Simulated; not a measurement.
# SiC (F-43m): C_i (6-fold void), q = −2, part 2 of 2

Wanted: the geometry of C_i (6-fold void) at charge −2 in SiC (F-43m), and the states that it brings. We take a cell of 54 host atoms with 1 C put in.

Plane-wave PAW DFT, r2SCAN; relaxation and single points of a defect supercell at fixed charge in a uniform background.

So far. Step 2 (Geometry, r2SCAN): Among the atoms that came to bonding distance: Si19–C55 1.90 Å (from 2.83); C24–C55 1.44 Å (from 1.81).

## Step 3: Single point

Level of this step: plane-wave PAW DFT, r2SCAN; single point of a charged defect supercell on the structure relaxed with r2SCAN.

This run also reports how far each state near the gap is spread.

Contents of qm2.point/input.yaml:

```yaml
crystal:
  checkpoint: "../qm2.relax.run"
  host: checkpoint
total_charge: -2
basis:
  ecutwfc: 500
  xc_grid: 2
hamiltonian:
  xc: r2scan
kpoints:
  mp_grid: { grid: [2, 2, 2], shift: [0.5, 0.5, 0.5] }
scf:
  occupations: { method: fixed }
  max_iter: 60
output:
  forces: true
  eigenvalues: true
  charged_corrections:
    epsilon: 7.01
    static_epsilon: 10.34
    defect_position: [0.208333, 0.208333, 0.708333]
  eigenstates: { localisation: true }
  populations: true
  band_densities: [{ bands: [v1, v1] }, { bands: [c1, c1] }]
  write_density: true
  write_potential: true
  volumetric_format: npy
  elf: true
checkpoint:
  read: "../qm2.relax.run"
  write: "../qm2.point.run"
  compress: false
  write_wavefunctions: false
  write_every: 100000
```

Command:

```
$ dft run input.yaml --threads 4 --pin off --max-ram 7536MiB --backend cpu --events-out ev --progress --plain --runs-dir out
```

Numbers of over 12 decimals in the logs are rounded to 6 here.

The log of the run:

```text
[...]
crystal.checkpoint: the structure is that of <dir>, a `relax` run, at its step 18: its result, under r2scan at a charge of -2 e; 55 atoms read, 0 with a starting moment; crystal.structure_sha256 for this input is
[...]
Crystal: 55 atoms, lattice volume = 558.130 Å³
Basis set: ecut = 500 eV, 14163 PW (Γ), exchange–correlation on 144×144×144 points (8 copies of the dense FFT grid, shifted against one another)
Bands: 166, of which v1, the nominal top of the filled ones, is band 111 counted from 1 (110 counted from 0)
Symmetry: 1 space group operations
[...]
k-points: 4 of 8 (time reversal used)
[...]
SCF iter   1: F=—  HF=-24287.273354 eV  |F-HF|=—  |Δ(HF+E_count)|=         —  Δρ=1.72e-6  dr2=1.21e-8  dr2_τ=6.90e-10  ethr=1.73e-11  ⟨swp⟩=3.0  Hψ=1551  notcnv=0
[...]
SCF iter   2: F=-24287.273354 eV  HF=-24287.273354 eV  |F-HF|=3.01e-9  |Δ(HF+E_count)|=   4.89e-9  Δρ=1.09e-6  dr2=4.77e-9  dr2_τ=9.91e-11  ethr=5.46e-12  ⟨swp⟩=7.8  Hψ=3215  notcnv=0
SCF 1 converged in 2 iterations: F = -24287.273354 eV  dr2 = 4.77e-9
[...]
SCF converged after 2 iterations
Free energy (F): -24287.273354 eV
[...]
Internal energy: -24287.273354 eV  (E = F + TS)
E sigma→0 (E₀):  -24287.273354 eV
Fermi energy:    11.556014 eV
[...]
--- Forces (eV/Å), atoms counted from 1 ---
  atom   1  Si     0.00298178     0.00291917     0.00058017
  atom   2  C     -0.00628543    -0.00253156     0.00085931
  [... 3 atoms left out ...]
  atom   6  C     -0.00227533     0.00942662     0.00626753
  [... 4 atoms left out ...]
  atom  11  Si     0.00529518    -0.00080308     0.00388073
  atom  12  C     -0.00600611     0.00142633    -0.00200360
  [... 6 atoms left out ...]
  atom  19  Si     0.00020240    -0.00433941    -0.00282065
  [... 3 atoms left out ...]
  atom  23  Si     0.00841029    -0.00170493    -0.00483098
  atom  24  C      0.00039456     0.00257828     0.00018065
  [... 3 atoms left out ...]
  atom  28  C     -0.00017595     0.00070712    -0.00125612
  atom  29  Si     0.00097412    -0.00235649    -0.00660004
  [... 25 atoms left out ...]
  atom  55  C     -0.00687101     0.00066785     0.00814665
  max |Σ_I F_I| component: 8.83e-3 eV/Å
--- Charged-cell corrections in eV (Makov–Payne, q = -2.000 e, ε = 7.010 of the electrons, 10.340 with the ions) ---
[...]
E_corr1          = +1.441202  (monopole, q²α_M/2εL)
  F Makov-Payne    = n/a  (the rows are of the electrons' constant alone; dft place-levels tells what screens the charge)
[...]
--- Band table (eV) ---
[...]
[... further k-points left out ...]
--- Löwdin populations: 55 sites ---
  site symbol       q [e]
     0     Si      2.9149
     1      C      5.0416
  [... 3 atoms left out ...]
     5      C      5.0454
  [... 4 atoms left out ...]
    10     Si      2.9149
    11      C      5.0415
  [... 6 atoms left out ...]
    18     Si      2.8401
  [... 3 atoms left out ...]
    22     Si      2.9142
    23      C      4.8408
  [... 3 atoms left out ...]
    27      C      5.0270
    28     Si      2.8402
  [... 25 atoms left out ...]
    54      C      4.8281
  spilling = 0.011483 (of n_electrons = 222.000000)
--- Band densities, each state counted as filled ---
  window                                       electrons  max residual (eV)  cut levels
  bands: [v1, v1]                               2.000000             2.7e-9           0
  bands: [c1, c1]                               2.000000             2.5e-5           0
```

Elapsed: 23 s, on 4 threads of Arm Neoverse V2, shared host; peak memory 2.4 GiB.

From eigenstates.tsv, first k-point; energies on the run's zero. The participation number counts the atoms that a state is spread over, of 55; bands count from 0.

```csv
spin,band,energy (eV),occupation,participation,largest share on,share
both,105,8.758,2.00,39.7,C52,0.04
both,106,9.247,2.00,39.7,C4,0.03
both,107,9.279,2.00,39.8,C42,0.05
both,108,9.884,2.00,9.6,C55,0.18
both,109,10.848,2.00,9.7,C55,0.21
both,110,11.098,2.00,8.3,C55,0.24
both,111,12.215,0.00,51.1,Si23,0.03
both,112,12.349,0.00,50.0,Si15,0.03
both,113,12.606,0.00,46.2,Si33,0.04
both,114,12.930,0.00,48.5,Si23,0.04
both,115,13.035,0.00,51.7,Si23,0.03
```

Under r2SCAN at the first k-point of a 2×2×2 shifted mesh, the highest filled state is spread over 8 of 55 atoms, and the lowest empty one, 1.12 eV above it, is spread over 51 of 55 atoms.

Valence electrons by atom (Löwdin), nearest atoms first, with the excess over far atoms of the same element, which can also hold differences between inequivalent host sites (the log counts sites from 0):

```csv
atom,distance from the centre (Å),electrons,excess
C55,1.17,4.828,-0.215
Si29,1.75,2.840,-0.082
Si11,1.80,2.915,-0.008
C12,1.86,5.042,-0.002
C6,1.93,5.045,0.002
Si23,1.94,2.914,-0.008
C24,2.37,4.841,-0.202
Si19,2.75,2.840,-0.082
```

Smooth density of the highest filled band in the ab plane at fractional z = 0.708, through the centre, with atoms of Si and C within 0.45 Å of it.

Ten steps, logarithmic in the rise over the least value, from '0' (0.00 Å⁻³) to '9' (0.27 Å⁻³), each cell a mean:
```
00100012577632566421000000
00111001245531144310000000
00011111122221012211111000
00001111233210001222111000
11000011124431001233210000
01100001112331000122111000
00000000123311000000232100
00000000123321000000133210
11000001123221000000112222
32100001233321000000011123
33100000134321100000000123
33110000123432100000000012
12233101343321100000000000
01465311356521000000000000
02465431246652000000000000
01233211123443100000000000
00000233223211000000000000
00012456535542100000000000
00012567735765210000000000
00001367753675310000000000
00100135541344310010000000
01111135896268863101110000
01111246898548986311110000
01000125798625787420000000
```
Columns run along a (9.2 Å), rows up along b (9.2 Å). Atoms in or near the plane, at fractional coordinates: Si at (0.00, 0.00), C at (0.07, 0.08), Si at (0.00, 0.33), C at (0.08, 0.42), Si at (0.00, 0.66), C at (0.08, 0.75), Si at (0.32, 0.99), C at (0.48, 0.10), Si at (0.33, 0.32), C at (0.41, 0.42), Si at (0.33, 0.66), C at (0.41, 0.75), Si at (0.69, 0.99), C at (0.76, 0.08) and more.

Smooth density of the lowest empty band in the ab plane at fractional z = 0.708, through the centre, with atoms of Si and C within 0.45 Å of it.

Values in units of 1e-2 Å⁻³, 13 rows by 16 columns, each cell a mean:
```
0.1 0.2 0.2 0.3 0.3 0.3 0.5 0.3 0.3 0.8 0.5 0.1 0.2 0.3 0.4 0.3
0.2 0.2 0.3 0.5 0.6 0.3 0.2 0.3 0.2 0.2 0.2 0.3 0.4 0.5 0.5 0.4
0.2 0.3 0.2 0.2 0.3 0.3 0.5 0.4 0.2 0.1 0.2 0.6 0.4 0.2 0.3 0.2
0.2 0.5 0.4 0.1 0.1 0.2 0.5 0.6 0.2 0.1 0.1 0.3 0.7 0.5 0.2 0.1
0.1 0.2 0.2 0.2 0.2 0.2 0.3 0.4 0.2 0.2 0.2 0.1 0.2 0.2 0.2 0.1
0.5 0.3 0.2 0.2 0.3 0.3 0.4 0.4 0.3 0.3 0.2 0.1 0.2 0.2 0.3 0.4
0.7 0.3 0.3 0.2 0.2 0.3 0.5 0.6 0.4 0.3 0.3 0.3 0.4 0.4 0.4 0.5
0.3 0.9 1.5 0.5 0.1 0.3 0.8 0.6 0.3 0.2 0.2 0.2 0.3 0.2 0.2 0.3
0.1 0.4 0.7 0.4 0.2 0.1 0.3 0.3 0.3 0.2 0.1 0.1 0.3 0.3 0.2 0.1
0.1 0.1 0.1 0.4 1.0 0.4 1.2 1.2 0.4 0.2 0.2 0.2 0.1 0.2 0.2 0.2
0.2 0.4 0.2 0.8 3.5 3.2 1.0 4.0 2.3 0.3 0.2 0.4 0.2 0.1 0.1 0.1
0.3 1.0 1.0 0.3 1.7 4.3 1.3 1.8 4.1 1.5 0.3 1.1 0.8 0.2 0.1 0.1
0.2 0.3 0.5 0.2 0.2 0.9 0.9 0.3 1.6 2.5 0.8 0.3 0.4 0.1 0.1 0.1
```
Columns run along a (9.2 Å), rows up along b (9.2 Å). Atoms in or near the plane, at fractional coordinates: Si at (0.00, 0.00), C at (0.07, 0.08), Si at (0.00, 0.33), C at (0.08, 0.42), Si at (0.00, 0.66), C at (0.08, 0.75), Si at (0.32, 0.99), C at (0.48, 0.10), Si at (0.33, 0.32), C at (0.41, 0.42), Si at (0.33, 0.66), C at (0.41, 0.75), Si at (0.69, 0.99), C at (0.76, 0.08) and more.

Electrostatic potential energy in the ab plane at fractional z = 0.708, through the centre, with atoms of Si and C within 0.45 Å of it. With pseudopotentials it is smooth inside the atoms' cores, unlike the true potential.

Ten even steps from '_' (-46 eV) to '@' (12 eV), each cell a mean:
```
__--##@@@@%%==____--%%@@@@@@@@%%==____--##@@@@%%==__
::==##@@@@@@##==::--##@@@@@@@@@@##==::--##@@@@@@##==
####%%@@@@@@@@%%****%%@@@@@@@@@@@@%%##**%%@@@@@@@@%%
%%####@@@@@@@@@@%%%%##%%@@@@@@@@@@@@%%##%%@@@@@@@@@@
%%--::**@@@@@@@@@@##--==##@@@@@@@@%%++::==%%@@@@@@@@
%%==__..##%%%%##%%##::__--%%%%####%%**..__++%%%%##%%
**##==--**%%++--==##**::--####==--++##++::==##**----
..++%%%%%%%%==..__--######%%##--__..==####%%%%**::__
__--##@@@@@@**::____++%%@@@@%%++..__::**@@@@@@%%==__
::--##@@@@@@%%**--::++%%@@@@@@%%++----**%%@@@@@@##==
####%%@@@@@@@@@@%%####%%@@@@@@@@%%######@@@@@@@@@@%%
%%####@@@@@@@@@@@@##**%%@@@@@@@@@@%%####%%@@@@@@@@@@
%%==::**@@@@@@@@@@##::--##@@@@@@@@%%++::==%%@@@@@@@@
%%++..::##%%%%##%%##--__==%%%%####%%**..__++%%%%##%%
**##++==##%%++--==####==++####==--++##++--++%%**----
..++%%%%%%%%==____::##%%%%%%##--____==##%%%%%%**::__
__::##@@@@@@**::____==%%@@@@%%++____..**@@@@@@%%==__
::--**@@@@@@@@**::..==%%@@@@@@%%++::--**%%@@@@@@##==
####%%@@@@@@@@%%##****%%@@@@@@@@%%######@@@@@@@@@@%%
%%##%%@@@@@@@@%%####%%####%%@@@@@@@@%%##%%@@@@@@@@@@
##----##@@@@@@**----##**--==%%@@@@@@**::--##@@@@@@@@
##::__--%%@@%%##==..++##==::++%%%%%%##::__--%%%%##%%
****----####**++**++**%%%%######++++##**--==##**==--
..**%%%%%%##--..--**%%@@@@@@%%##::..--**%%%%%%**::__
```
Columns run along a (9.2 Å; values clipped at the 3rd and 97th percentile), rows up along b (9.2 Å). Atoms in or near the plane, at fractional coordinates: Si at (0.00, 0.00), C at (0.07, 0.08), Si at (0.00, 0.33), C at (0.08, 0.42), Si at (0.00, 0.66), C at (0.08, 0.75), Si at (0.32, 0.99), C at (0.48, 0.10), Si at (0.33, 0.32), C at (0.41, 0.42), Si at (0.33, 0.66), C at (0.41, 0.75), Si at (0.69, 0.99), C at (0.76, 0.08) and more.

## Step 4: What came out

| Quantity | Value |
| --- | --- |
| charge | −2 |
| total moment | none, the run has no spin polarisation |
| energy gained in the first finished relaxation of this state as set up | 5.83 eV, from the start as set up |
| largest displacement from the places given at the start | 1.16 Å |
| neighbours of C55 | C 1.44, Si 1.70, Si 1.90, Si 1.90, C 2.47, C 2.74, C 2.74 Å |
| highest filled state at the first k-point | spread over 8 of 55 atoms |
| lowest empty state at the first k-point | 1.12 eV above it, spread over 51 of 55 atoms |

In words: At charge −2 the cell relaxes by 5.83 eV from its start (a figure that depends in part on that start) in its first finished relaxation; after the last one (r2SCAN) atoms stand up to 1.16 Å from the places given at the start; at the first k-point the highest filled state is spread over 8 of 55 atoms and the lowest empty one lies 1.12 eV above it. The energy fell by 5.829 eV from the randomly displaced start; against the sites as typed, C55 ends farthest off, by 1.16 Å, once the mean shift is taken out. C55 ends 1.17 Å from where it was put, so the defect's name tells the start alone. Keep in mind: r2SCAN makes the gap too small and tends to spread out bound carriers.

[Logs are printed without paths, hosts, clocks, repeated set-up lines and the standing remarks that a program may print on its own settings, such as how far it seeks lower states.]

[Hosts, paths, dates, database ids (printed as entryN), source tags and the programs' standing remarks are cut or masked in the printed files.]

[A defect's name tells the site on which it was built; relaxed atoms can leave that site.]

[For some hosts the program warned that the k-mesh of the response run may be too coarse for force constants and the static dielectric constant; such warnings are not shown here.]
